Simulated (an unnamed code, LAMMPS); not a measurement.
# Gaps and forces of liquid (Li,Cs,Rb)F at 1200 K (138 atoms) up the ladder of functionals, part 2 of 2

Aim: see how levels and forces of liquid (Li,Cs,Rb)F at 1200 K (138 atoms) change from semilocal to hybrid functionals, and at what cost.

unnamed code; Kohn-Sham DFT, PBE, PAW (set soft_1), plane waves.

The cell: 24 Li, 15 Cs, 30 Rb and 69 F. The network of bonds at the start is that of the classical potential that made the cell. The ion parameters were fitted for water, not for melts. Sampling is at Γ alone, for a cell whose shortest periodic width is 15 Å. The levels lack spin–orbit coupling.

So far. Step 10 (Functional B3LYP): Forces differ from the reference by 38 meV/Å r.m.s., 10 % of their size; the pressure by -0.13 GPa and the gap by +2.0 eV. Step 11 (Changed: crystal.symmetry.detect = false): Forces differ from the reference by 0 meV/Å r.m.s., 0 % of their size.

### Step 13. What the reference run shows

With the settings judged, the reference run is read for its physics.

Length of the force by element:

```csv
element,coordination,atoms,mean length of the force (eV/Å),spread,least,most
Cs,all,15,0.555,0.346,0.109,1.27
F,all,69,0.6,0.280,0.0816,1.55
Li,all,24,0.688,0.238,0.239,1.09
Rb,all,30,0.551,0.265,0.114,1.29
```

Löwdin charges by element (they lack the spilled electrons, 0.043 e an atom on average):

```csv
element,coordination,atoms,mean charge (e),spread,least,most
Cs,all,15,0.930,0.0093,0.918,0.950
F,all,69,-0.776,0.01,-0.800,-0.756
Li,all,24,0.791,0.01,0.769,0.813
Rb,all,30,0.886,0.0074,0.869,0.899
```

Density of states as counts of states in windows of 1 eV (from the Fermi level), total and some projections:

```csv
from (eV),to (eV),total,F p,Rb p,Cs p
-10,-9,122.9,1.1,120.6,0.3
-9,-8,48.1,0.6,47.1,0.1
-8,-7,20.8,0.3,0.1,20.2
-7,-6,67.5,2.4,0.3,63.9
-6,-5,1.7,0.1,0.0,1.6
-5,-4,0.0,0.0,0.0,0.0
-4,-3,3.0,2.9,0.0,0.0
-3,-2,102.9,97.8,0.5,0.8
-2,-1,203.2,195.2,1.0,1.4
-1,0,102.9,99.5,0.3,0.7
0,1,2.0,2.0,0.0,0.0
1,3,0.0,0.0,0.0,0.0
3,4,5.0,0.1,0.0,0.0
4,5,22.4,0.9,0.2,0.2
```

The curve was stored every 0.10 eV, coarse against its broadening of 0.08 eV, so these counts are rough.

With fixed occupations the program's Fermi level is the highest filled level; weight inside the gap is the broadening of levels at its edges.

Between -26 and -10 eV lie 237 more states.

The stored curve holds about 912 of the 960 electrons; the rest, give or take the few that broadening carries across the Fermi level, lie in deeper levels below its range.

Not all projections were asked for or kept, so they needn't add up to the total.

The levels nearest the highest filled one (over half full), pooled over k-points and spins:

```csv
level less the highest filled one (eV),occupation
-0.308,2
-0.283,2
-0.258,2
-0.171,2
-0.0304,2
0,2
3.31,0
3.80,0
3.98,0
4.17,0
4.25,0
4.36,0
```

Mean Löwdin charges: Cs +0.93, F -0.78, Li +0.79, Rb +0.89 e (they miss 0.62 % of the electrons, so they add up to more than the cell's charge).

### Step 14. Local order

Bonds and neighbours are counted at the geometry of the runs.

Density 2.74 g/cm³, 26.48 Å³ an atom.

g(r), total and by pair (bins of 0.2 Å):

```csv
r (Å),total,F-F,F-Rb,F-Li,F-Cs,Rb-Rb,Rb-Li
1.80,0.13,0.00,0.00,0.75,0.00,0.00,0.00
2.00,1.52,0.00,0.00,8.72,0.00,0.00,0.00
2.20,1.15,0.00,0.00,6.61,0.00,0.00,0.00
2.40,0.22,0.00,0.12,1.09,0.00,0.00,0.00
2.60,0.61,0.00,1.65,0.66,1.22,0.00,0.00
2.80,1.56,0.46,4.66,0.34,2.71,0.00,0.24
3.00,1.39,1.14,2.27,0.20,3.42,0.00,1.57
3.20,1.08,1.26,1.50,0.25,2.23,0.64,0.39
3.40,1.14,1.68,1.22,0.29,1.24,0.00,1.56
3.60,1.19,1.56,0.98,0.41,0.75,1.98,2.21
3.80,0.99,1.40,0.39,0.06,0.96,1.58,2.25
4.00,1.10,1.23,0.79,0.49,0.53,1.98,2.00
4.20,0.95,1.11,0.60,0.54,0.55,1.29,1.16
4.40,0.89,1.06,0.77,0.72,0.37,1.01,1.04
4.60,0.92,0.95,0.76,1.20,0.72,0.78,1.14
4.80,0.77,0.77,0.45,1.03,0.61,0.99,1.40
5.00,0.90,0.66,0.90,1.30,1.17,1.29,0.90
5.20,1.04,1.15,0.93,1.29,0.73,1.45,0.67
5.40,1.09,0.86,1.23,1.63,0.96,1.33,0.42
5.60,1.01,0.85,1.07,1.12,1.08,0.72,0.90
5.80,0.95,0.81,1.15,1.17,1.12,0.97,0.66
6.00,0.98,1.21,1.05,0.70,1.21,0.72,0.45
6.20,1.09,0.89,1.31,1.21,1.57,1.08,0.74
6.40,1.09,1.21,1.29,0.78,1.02,0.95,0.94
6.60,1.06,1.08,1.08,0.95,1.12,1.04,0.93
6.80,0.91,0.94,0.76,0.91,0.85,0.92,1.44
7.00,1.01,1.08,1.05,0.89,0.98,0.53,1.07
7.20,0.95,0.92,0.99,0.78,1.00,0.81,1.10
```

Bonds by pair of elements; cutoffs follow the first minimum of g(r), held within bounds set by covalent radii, and pairs that aren't listed don't count as bonded:

```csv
pair A-B,cutoff (Å),bonds,mean length (Å),spread (Å),shortest (Å),B about A,A about B
F-Rb,3.68,157,3.03,0.308,2.41,2.27,5.23
F-Li,2.46,85,2.11,0.128,1.86,1.23,3.54
F-Cs,3.52,69,3.02,0.224,2.57,1,4.6
```

The cutoff for F-Li falls short of the minimum of g(r), so counts run low and odd coordinations can be artefacts.

How many atoms have how many bonded neighbours:

```csv
element,mean,2,3,4,5,6,7,8
Cs,4.6,0,1,6,6,2,0,0
F,4.51,1,7,25,28,8,0,0
Li,3.54,0,11,13,0,0,0,0
Rb,5.23,0,0,7,12,9,1,1
```

First main peaks of g(r), for some of the pairs, lie near 3.5 Å (F-F), 2.8 Å (F-Rb), 2.1 Å (F-Li) and 3.0 Å (F-Cs).

Local excerpt of 10 atoms (numbers count through the whole input) about F132, which bears the longest force; x, y, z are measured from there.

```csv
atom,x,y,z,distance (Å),bonds,Löwdin charge (e),Fx,Fy,Fz (eV/Å)
F132,0.00,0.00,0.00,0.00,4,-0.77,1.08,-0.01,-1.11
Li6,1.28,-0.48,-1.50,2.03,4,0.78,0.14,-0.19,-0.22
Li23,0.67,2.05,-0.46,2.21,3,0.79,-0.56,0.60,-0.36
Cs32,-1.49,0.68,1.99,2.57,5,0.93,-0.71,-0.06,0.61
Cs26,2.53,0.21,1.64,3.02,4,0.93,-0.14,-0.29,1.22
F113,2.90,0.89,-0.93,3.17,6,-0.78,-0.82,0.30,-0.50
F137,-0.39,3.12,1.00,3.30,5,-0.77,0.39,-0.42,0.19
F129,2.55,-1.93,-1.59,3.57,6,-0.77,-0.30,-0.13,0.35
F119,0.29,2.73,-2.31,3.59,2,-0.78,0.28,-0.14,0.44
F88,0.60,-0.85,-3.47,3.62,5,-0.78,0.07,0.18,0.28
```

The column of bonds counts only the pairs F-Rb within 3.68 Å, F-Li within 2.46 Å, F-Cs within 3.52 Å; other neighbours, such as metal atoms beside each other in a compound, aren't counted, and periodic images can show an atom twice.

### Step 15. Summary of results

```yaml
free_energy_per_atom: -1767.6148 eV/atom
pressure: -2.056 GPa
r_m_s_force_component: 0.3826 eV/Å
spacing_of_highest_filled_and_lowest_empty_level: 3.314 eV
wall_time_of_the_9_dft_runs: 2.9 min
```

In words: In order of size, the gap is 3.17 eV (LDA), 3.31 eV (PBE), 3.35 eV (PBEsol), 4.00 eV (r2SCAN), 5.05 eV (HSE06), 5.35 eV (B3LYP) and 5.82 eV (PBE0). Among the changes of functional, dispersion, potentials or spin set against this reference that can be judged, functional B3LYP moves the forces most, by 38 meV/Å r.m.s. (10 %). Left aside here: functional LDA (97 meV/Å), functional HSE06, support functions (32 meV/Å) and functional PBEsol (51 meV/Å). The gap changes by +1.73 eV with HSE06.

Between filled and empty levels lie 3.31 eV (at Γ alone); a semilocal functional tends to put such gaps too low. In a disordered cell it changes from sample to sample and from frame to frame.

What to keep in mind: The force components of 0.38 eV/Å r.m.s. reflect the temperature of the frame as well as the gap between the generating potential and DFT. The pressure of -2.1 GPa is that of one thermal frame, in which the classical model's bond lengths enter as well as the volume, without the kinetic term.

Measured cost of this study's runs, whether or not they are used above (Cs5Rb10Li8F23, 138 atoms), on shared hosts:

| program | run | level | k-mesh | cutoff | hardware | wall time |
| --- | --- | --- | --- | --- | --- | --- |
| unnamed code | SCF and DOS | PBE | 1×1×1 | 420 eV | 1 × NVIDIA GB200 with 32 threads of Arm Neoverse V2 | 3.5 s |
| unnamed code | SCF and DOS | HSE06 | 1×1×1 | 420 eV | 1 × NVIDIA GB200 with 32 threads of Arm Neoverse V2 | 42 s |
| unnamed code | SCF and DOS | r2SCAN | 1×1×1 | 500 eV | 1 × NVIDIA GB200 with 32 threads of Arm Neoverse V2 | 5 s |
| unnamed code | SCF and DOS | LDA | 1×1×1 | 420 eV | 1 × NVIDIA GB200 with 32 threads of Arm Neoverse V2 | 3.1 s |
| unnamed code | SCF and DOS | HSE06, medium-accuracy support functions | 1×1×1 | 580 eV | 1 × NVIDIA GB200 with 32 threads of Arm Neoverse V2 | 30 s |
| unnamed code | SCF and DOS | PBE0 | 1×1×1 | 420 eV | 1 × NVIDIA GB200 with 32 threads of Arm Neoverse V2 | 42 s |
| unnamed code | SCF and DOS | PBEsol | 1×1×1 | 420 eV | 1 × NVIDIA GB200 with 32 threads of Arm Neoverse V2 | 4.1 s |
| unnamed code | SCF and DOS | B3LYP | 1×1×1 | 420 eV | 1 × NVIDIA GB200 with 32 threads of Arm Neoverse V2 | 40 s |
| unnamed code | SCF and DOS (altered settings) | PBE | 1×1×1 | 420 eV | 1 × NVIDIA GB200 with 32 threads of Arm Neoverse V2 | 3.9 s |

[Logs are printed without paths, hosts, clocks, repeated set-up lines and the standing remarks that a program may print on its own settings, such as how far it seeks lower states.]

[Hosts, paths, dates, database ids (printed as entryN), source tags and the programs' standing remarks are cut or masked in the printed files.]
